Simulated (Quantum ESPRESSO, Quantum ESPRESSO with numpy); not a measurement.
# Carriers in Al3Ga5N8 (alloy, x = 0.625, one random ordering in a cell of 16 atoms, cell built by hand), part 7 of 7

Aim: where do the bands of Al3Ga5N8 (alloy, x = 0.625, one random ordering in a cell of 16 atoms, cell built by hand) have their extrema, how heavy are electrons and holes, and what Seebeck coefficient follows?

Quantum ESPRESSO 7.5; DFT PBEsol, scalar-relativistic, plane waves, GBRV ultrasoft pseudopotentials.

So far. Step 6 (Bands along a path): The path shows a direct gap of 2.51 eV (valence top at Γ, conduction bottom at Γ). Step 7 (Effective masses): The refined gap is 2.510 eV, within a few meV of the value on the ground-state mesh.

The structure was built from a prototype and need not be the compound's stable phase.

### Step 8. Transport from the interpolated bands

Boltzmann transport with one relaxation time: doping only moves the chemical potential, and τ drops out of the Seebeck and Hall coefficients.

This step: DFT PBEsol, scalar-relativistic, plane waves, GBRV ultrasoft pseudopotentials (Quantum ESPRESSO with numpy post-processing).

This step gave:

| Quantity | Value |
| --- | --- |
| hole density-of-states mass at 300 K | 2.87 m_e, all valleys |
| electron density-of-states mass at 300 K | 0.225 m_e, all valleys; rough where light |
| gap used | 2.510 eV |

Rigid bands, constant relaxation time; rows that the mesh does not resolve are left out; y agrees with x. Transport, by row, the first 40 of 47 rows:

```tsv
T (K)	doping (cm^-3, + holes)	mu - E_VBM (eV)	S x (uV/K)	S z (uV/K)	sigma/tau x (1/(Ω m s))	sigma/tau z (1/(Ω m s))	kappa_e/tau x (W/(m K s))	kappa_e/tau z (W/(m K s))	S² sigma/tau x (W/(m K² s))	S² sigma/tau z (W/(m K² s))	R_H, B along z (cm³/C)	Lorenz number (1e-8 V²/K²)	conductivity mass (m_e)	minority/majority carriers	mean S with tau ~ 1/DOS (uV/K)
300	-1.00e21	3.432	-24.2	-25.6	6.52e19	6.46e19	4.82e14	4.75e14	3.81e10	4.25e10	-0.00614	2.46	0.434	2.70e-59	-1.6
300	-3.00e20	3.083	-18.2	-18.4	2.50e19	2.25e19	1.83e14	1.64e14	8.27e9	7.65e9	-0.0208	2.44	0.35	6.60e-53	-5
300	-1.00e20	2.815	-35.1	-35.3	1.01e19	8.96e18	7.21e13	6.42e13	1.24e10	1.11e10	-0.0625	2.39	0.291	6.20e-48	-17.2
300	-3.00e19	2.654	-71.6	-71.4	3.40e18	3.02e18	2.29e13	2.04e13	1.74e10	1.54e10	-0.208	2.25	0.258	1.00e-44	-41.5
300	-1.00e19	2.575	-128.7	-128.2	1.20e18	1.07e18	7.44e12	6.65e12	1.98e10	1.76e10	-0.626	2.07	0.244	6.70e-43	-89.3
300	-3.00e18	2.523	-214	-213.1	3.68e17	3.31e17	2.14e12	1.92e12	1.69e10	1.50e10	-2.09	1.94	0.238	1.70e-41	-166.9
300	-1.00e18	2.488	-302.5	-301.3	1.24e17	1.12e17	7.01e11	6.31e11	1.13e10	1.01e10	-6.26	1.89	0.235	1.90e-40	-252.1
300	-1.00e17	2.426	-498	-496.7	1.24e16	1.12e16	6.94e10	6.25e10	3.09e9	2.77e9	-62.6	1.86	0.234	2.20e-38	-445.8
300	1.00e17	0.1838	856.6	864.8	2.46e15	2.14e15	1.49e10	1.39e10	1.80e9	1.60e9	33.6	2.06	1.2	2.20e-38	787.4
300	1.00e18	0.1242	658.2	666.5	2.46e16	2.14e16	1.49e11	1.39e11	1.07e10	9.51e9	3.35	2.06	1.2	2.20e-40	589.1
300	3.00e18	0.0957	563.7	572	7.38e16	6.43e16	4.47e11	4.16e11	2.34e10	2.10e10	1.12	2.06	1.2	2.40e-41	494.8
300	1.00e19	0.0641	460.5	468.7	2.46e17	2.14e17	1.49e12	1.39e12	5.21e10	4.71e10	0.334	2.06	1.2	2.10e-42	392.2
300	3.00e19	0.0346	367.2	375.5	7.38e17	6.44e17	4.48e12	4.17e12	9.95e10	9.09e10	0.11	2.07	1.2	2.30e-43	300.5
300	1.00e20	-4.00e-4	268.1	276.7	2.46e18	2.16e18	1.50e13	1.40e13	1.77e11	1.65e11	0.0323	2.08	1.2	1.80e-44	206.2
300	3.00e20	-0.0389	184.9	194	7.33e18	6.56e18	4.56e13	4.28e13	2.50e11	2.47e11	0.0108	2.11	1.2	1.30e-45	133
300	1.00e21	-0.1	109	116.8	2.40e19	2.28e19	1.56e14	1.48e14	2.85e11	3.11e11	0.00361	2.17	1.2	3.70e-47	78.9
600	-1.00e21	3.422	-45.6	-48.6	6.51e19	6.42e19	9.81e14	9.57e14	1.35e11	1.52e11	-0.00615	2.5	0.435	7.70e-30	3.1
600	-3.00e20	3.075	-38.8	-40.4	2.48e19	2.24e19	3.67e14	3.36e14	3.74e10	3.65e10	-0.0208	2.48	0.352	2.10e-26	-6.3
600	-1.00e20	2.807	-68.8	-69.2	9.90e18	8.82e18	1.34e14	1.20e14	4.69e10	4.22e10	-0.0626	2.26	0.295	1.10e-23	-35.8
600	-3.00e19	2.637	-129.9	-129.7	3.29e18	2.93e18	4.06e13	3.62e13	5.55e10	4.93e10	-0.209	2.06	0.267	1.00e-21	-85.7
600	-1.00e19	2.543	-206.4	-206	1.14e18	1.02e18	1.33e13	1.18e13	4.87e10	4.32e10	-0.627	1.94	0.256	1.90e-20	-156.2
600	-3.00e18	2.466	-302.7	-302.1	3.48e17	3.11e17	3.92e12	3.51e12	3.19e10	2.84e10	-2.09	1.88	0.252	2.80e-19	-249.3
600	-1.00e18	2.405	-395.1	-394.5	1.17e17	1.04e17	1.30e12	1.16e12	1.82e10	1.62e10	-6.28	1.86	0.25	2.70e-18	-340.6
600	-1.00e17	2.284	-592.5	-591.8	1.17e16	1.05e16	1.30e11	1.16e11	4.11e9	3.66e9	-62.8	1.85	0.25	2.80e-16	-537.4
600	1.00e17	0.4325	953.5	962.5	2.40e15	2.26e15	2.54e10	2.44e10	2.18e9	2.09e9	36.2	1.78	1.2	2.80e-16	899.1
600	1.00e18	0.3134	755.1	764.1	2.40e16	2.26e16	2.54e11	2.44e11	1.37e10	1.32e10	3.62	1.78	1.2	2.80e-18	700.8
600	3.00e18	0.2565	660.4	669.5	7.20e16	6.77e16	7.63e11	7.31e11	3.14e10	3.03e10	1.21	1.78	1.2	3.10e-19	606.2
600	1.00e19	0.194	556.8	565.8	2.40e17	2.26e17	2.54e12	2.44e12	7.45e10	7.23e10	0.362	1.78	1.2	2.80e-20	502.7
600	3.00e19	0.1365	462.5	471.5	7.20e17	6.78e17	7.62e12	7.32e12	1.54e11	1.51e11	0.121	1.78	1.2	3.10e-21	409
600	1.00e20	0.0719	360	368.8	2.40e18	2.26e18	2.54e13	2.44e13	3.11e11	3.08e11	0.0364	1.78	1.2	2.60e-22	308.2
600	3.00e20	0.0085	268.5	276.8	7.17e18	6.83e18	7.62e13	7.33e13	5.17e11	5.23e11	0.0123	1.78	1.2	2.60e-23	221.1
600	1.00e21	-0.0758	173.7	180.1	2.37e19	2.32e19	2.53e14	2.47e14	7.15e11	7.51e11	0.00388	1.78	1.2	1.50e-24	137.1
900	-3.00e20	3.059	-63.2	-66.8	2.45e19	2.22e19	5.65e14	5.29e14	9.77e10	9.89e10	-0.0209	2.59	0.357	2.10e-17	-9.5
900	-1.00e20	2.791	-100.7	-101.6	9.65e18	8.61e18	1.90e14	1.72e14	9.78e10	8.89e10	-0.0629	2.2	0.303	2.00e-15	-55.2
900	-3.00e19	2.608	-174.6	-174.9	3.16e18	2.82e18	5.65e13	5.09e13	9.64e10	8.61e10	-0.21	1.99	0.278	7.20e-14	-122.5
900	-1.00e19	2.493	-258.3	-258.3	1.09e18	9.70e17	1.86e13	1.67e13	7.26e10	6.47e10	-0.63	1.91	0.269	9.50e-13	-202.7
900	-3.00e18	2.388	-357.8	-357.7	3.30e17	2.95e17	5.55e12	4.99e12	4.23e10	3.77e10	-2.1	1.87	0.265	1.20e-11	-300.6
900	-1.00e18	2.3	-451.2	-451.1	1.10e17	9.86e16	1.84e12	1.66e12	2.25e10	2.01e10	-6.3	1.86	0.264	1.10e-10	-393.5
900	-1.00e17	2.12	-649	-648.9	1.11e16	9.88e15	1.84e11	1.66e11	4.66e9	4.16e9	-63	1.85	0.264	1.20e-8	-591.1
900	1.00e17	0.703	999.4	1006	2.30e15	2.24e15	3.17e10	3.05e10	2.30e9	2.27e9	38.3	1.52	1.23	1.20e-8	954.7
```

Mean of the diagonal. The Seebeck coefficient by p-type doping:

```tsv
p-type doping (cm^-3)	300 K (μV/K)	600 K (μV/K)	900 K (μV/K)
1.0e17	859	956	1002
1.0e18	661	758	803
3.0e18	566	663	708
1.0e19	463	560	605
3.0e19	370	466	510
1.0e20	271	363	407
3.0e20	188	271	313
1.0e21	112	176	212
```

The density of states has structure finer than the step of the table below, so its rows give means over 0.2 eV, whole bins alone (the curve runs from -1.5 to 4 eV). Peaks (eV: height): -1.30: 12.1.

Table of density of states by energy, zero at the valence-band maximum; means over each step:

```tsv
energy (eV)	density of states (states/eV/cell)
-1.4	10.9
-1.2	11.5
-1.0	11.1
-0.8	10.0
-0.6	7.98
-0.4	6.03
-0.2	4.08
0.0	0.780
0.2	0
0.4	0
0.6	0
0.8	0
1.0	0
1.2	0
1.4	0
1.6	0
1.8	0
2.0	0
2.2	0
2.4	0
2.6	0.0388
2.8	0.0931
3.0	0.146
3.2	0.243
3.4	0.606
3.6	0.965
3.8	1.29
```

Settings: bands on 10×10×10 points, 657 star functions (5 a point), sums on 60×60×72; no shift of the gap.

The thermal density-of-states mass of electrons, 0.23 mₑ, agrees with 0.22 mₑ from the curvature and the valley count.

### Step 9. Results

| Property | Result |
| --- | --- |
| gap | 2.510 eV, direct |
| valence-band maximum | Γ |
| conduction-band minimum | Γ |
| electron masses (mₑ) | 0.214, 0.214, 0.241 |
| hole masses along [100], from the top branch down (mₑ) | 9.85, 0.188, 1.32 |
| hole masses along [001], from the top branch down (mₑ) | 1.08, 1.08, 0.243 |
| Seebeck coefficient at 300 K, n-type 1e19 cm⁻³ (x, y, z) | -129, -129, -128 µV/K |
| Seebeck coefficient at 300 K, p-type 1e19 cm⁻³ (x, y, z) | 460, 460, 469 µV/K |

What this shows: Al3Ga5N8 (alloy, x = 0.625, one random ordering in a cell of 16 atoms, cell built by hand) has a direct gap of 2.51 eV at this level, from Γ to Γ, with conductivity masses of 0.22 mₑ (from the curvature) for electrons and 1.2 mₑ (thermal average) for holes. The conduction valley is nearly isotropic. The valence top is 2-fold degenerate, so holes have several branches whose masses depend on direction. At 1e20 cm⁻³ and 300 K the power factor over τ is larger for holes, by a factor of 14; equal relaxation times are assumed, which favours heavy bands. Between 1e17 and 1e18 cm⁻³ the Seebeck coefficient of holes falls by 198 µV/K, the (k/e) ln 10 = 198 µV/K a decade of a non-degenerate gas. Semilocal functionals usually give gaps that are too small, and light masses that are too light along with them. Spin–orbit coupling is left out, which can shift and split bands of the heavier elements. One small ordered cell stands for the alloy; a random alloy has other splittings and another bowing.

Measured cost of this study's runs, whether or not they are used above (Quantum ESPRESSO's pw.x, PBEsol, Al3Ga5N8, 16 atoms, cutoff 45 Ry), all on 4 MPI ranks of Arm Neoverse V2, shared host:

| run | k-mesh | dense mesh | runs | wall time |
| --- | --- | --- | --- | --- |
| SCF | 4×4×4 | – | 1 | 73 s |
| cell relaxation | 6×6×6 | – | 1 | 25 min |
| SCF | 6×6×6 | – | 1 | 2.9 min |
| states at fixed density | 10×10×10 | 10×10×10 | 1 | 6.2 min |
| bands at fixed density | – | – | 2 | 4.4 to 5.3 min each |

Each time is that of one step. Some steps read the files of earlier runs, which need not all be listed here.

[Launcher and loader lines and one remark on files are left out of these logs.]

[Logs are printed without paths, hosts, clocks, repeated set-up lines and the standing remarks that a program may print on its own settings, such as how far it seeks lower states.]

[Hosts, paths, dates, database ids (printed as entryN), source tags and the programs' standing remarks are cut or masked in the printed files.]
